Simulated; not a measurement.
Entries from a set of simulations; values are calculated unless marked as measured.

## 6-layer 1T-CaCl2 (AA) in a perpendicular field

The cell holds 18 atoms: 12 Cl and 6 Ca. Cell: a = 4.077 Å, b = 4.077 Å, c = 49.534 Å, α = 90.0°, β = 90.0°, γ = 120.0°. Regions: layer 1: 1T-CaCl2, 3 atoms (2 Cl and 1 Ca); layer 2: 1T-CaCl2, 3 atoms (2 Cl and 1 Ca); layer 3: 1T-CaCl2, 3 atoms (2 Cl and 1 Ca); layer 4: 1T-CaCl2, 3 atoms (2 Cl and 1 Ca); layer 5: 1T-CaCl2, 3 atoms (2 Cl and 1 Ca); layer 6: 1T-CaCl2, 3 atoms (2 Cl and 1 Ca). Vacuum lies along c.

- method: plane-wave DFT, PBE-D3(BJ), built-in PAW (and 1 further level or step)
- program: unnamed code
- settings of one run: cutoff 420 eV, 12×12×1 k-mesh, Fermi-Dirac occupations, smearing width 0.02585 eV, 6 layers, stack 6-layer 1T-CaCl2 (AA), PAW set soft 2
- cost: 6 runs, 23 min in all on 4 threads of Arm Neoverse V1, shared host (the runs of this entry)
- notes: The program’s warnings: xc potential rough in thin density. Semilocal functionals give gaps that are too small, and excitons are not included.
- gap without field: 5.27 eV
- ionisation energy, upper face: 7.86 eV
- electron affinity, upper face: 2.58 eV
- equivalent conductor thickness, atoms held: 21.2 Å

The induced dipole equals that of a perfect conductor 21.20 Å thick, while the outer atoms lie 31.53 Å apart; an out-of-plane ε follows only once a thickness t is chosen, by 1 − 1/ε = 21.20 Å / t. The gap goes from 5.27 eV to 2.39 eV at 0.3 V/Å. In a field the lowest empty level of a wide-gap layer can be a state in the vacuum, whose place depends on the cell.

[Hosts, paths, dates, database ids (printed as entryN), source tags and the programs' standing remarks are cut or masked in the printed files.]

[Maps of the electrostatic potential energy from the program leave out the sawtooth potential of an applied field or a dipole correction, so their vacuum need not be flat; planar profiles and work functions include it.]
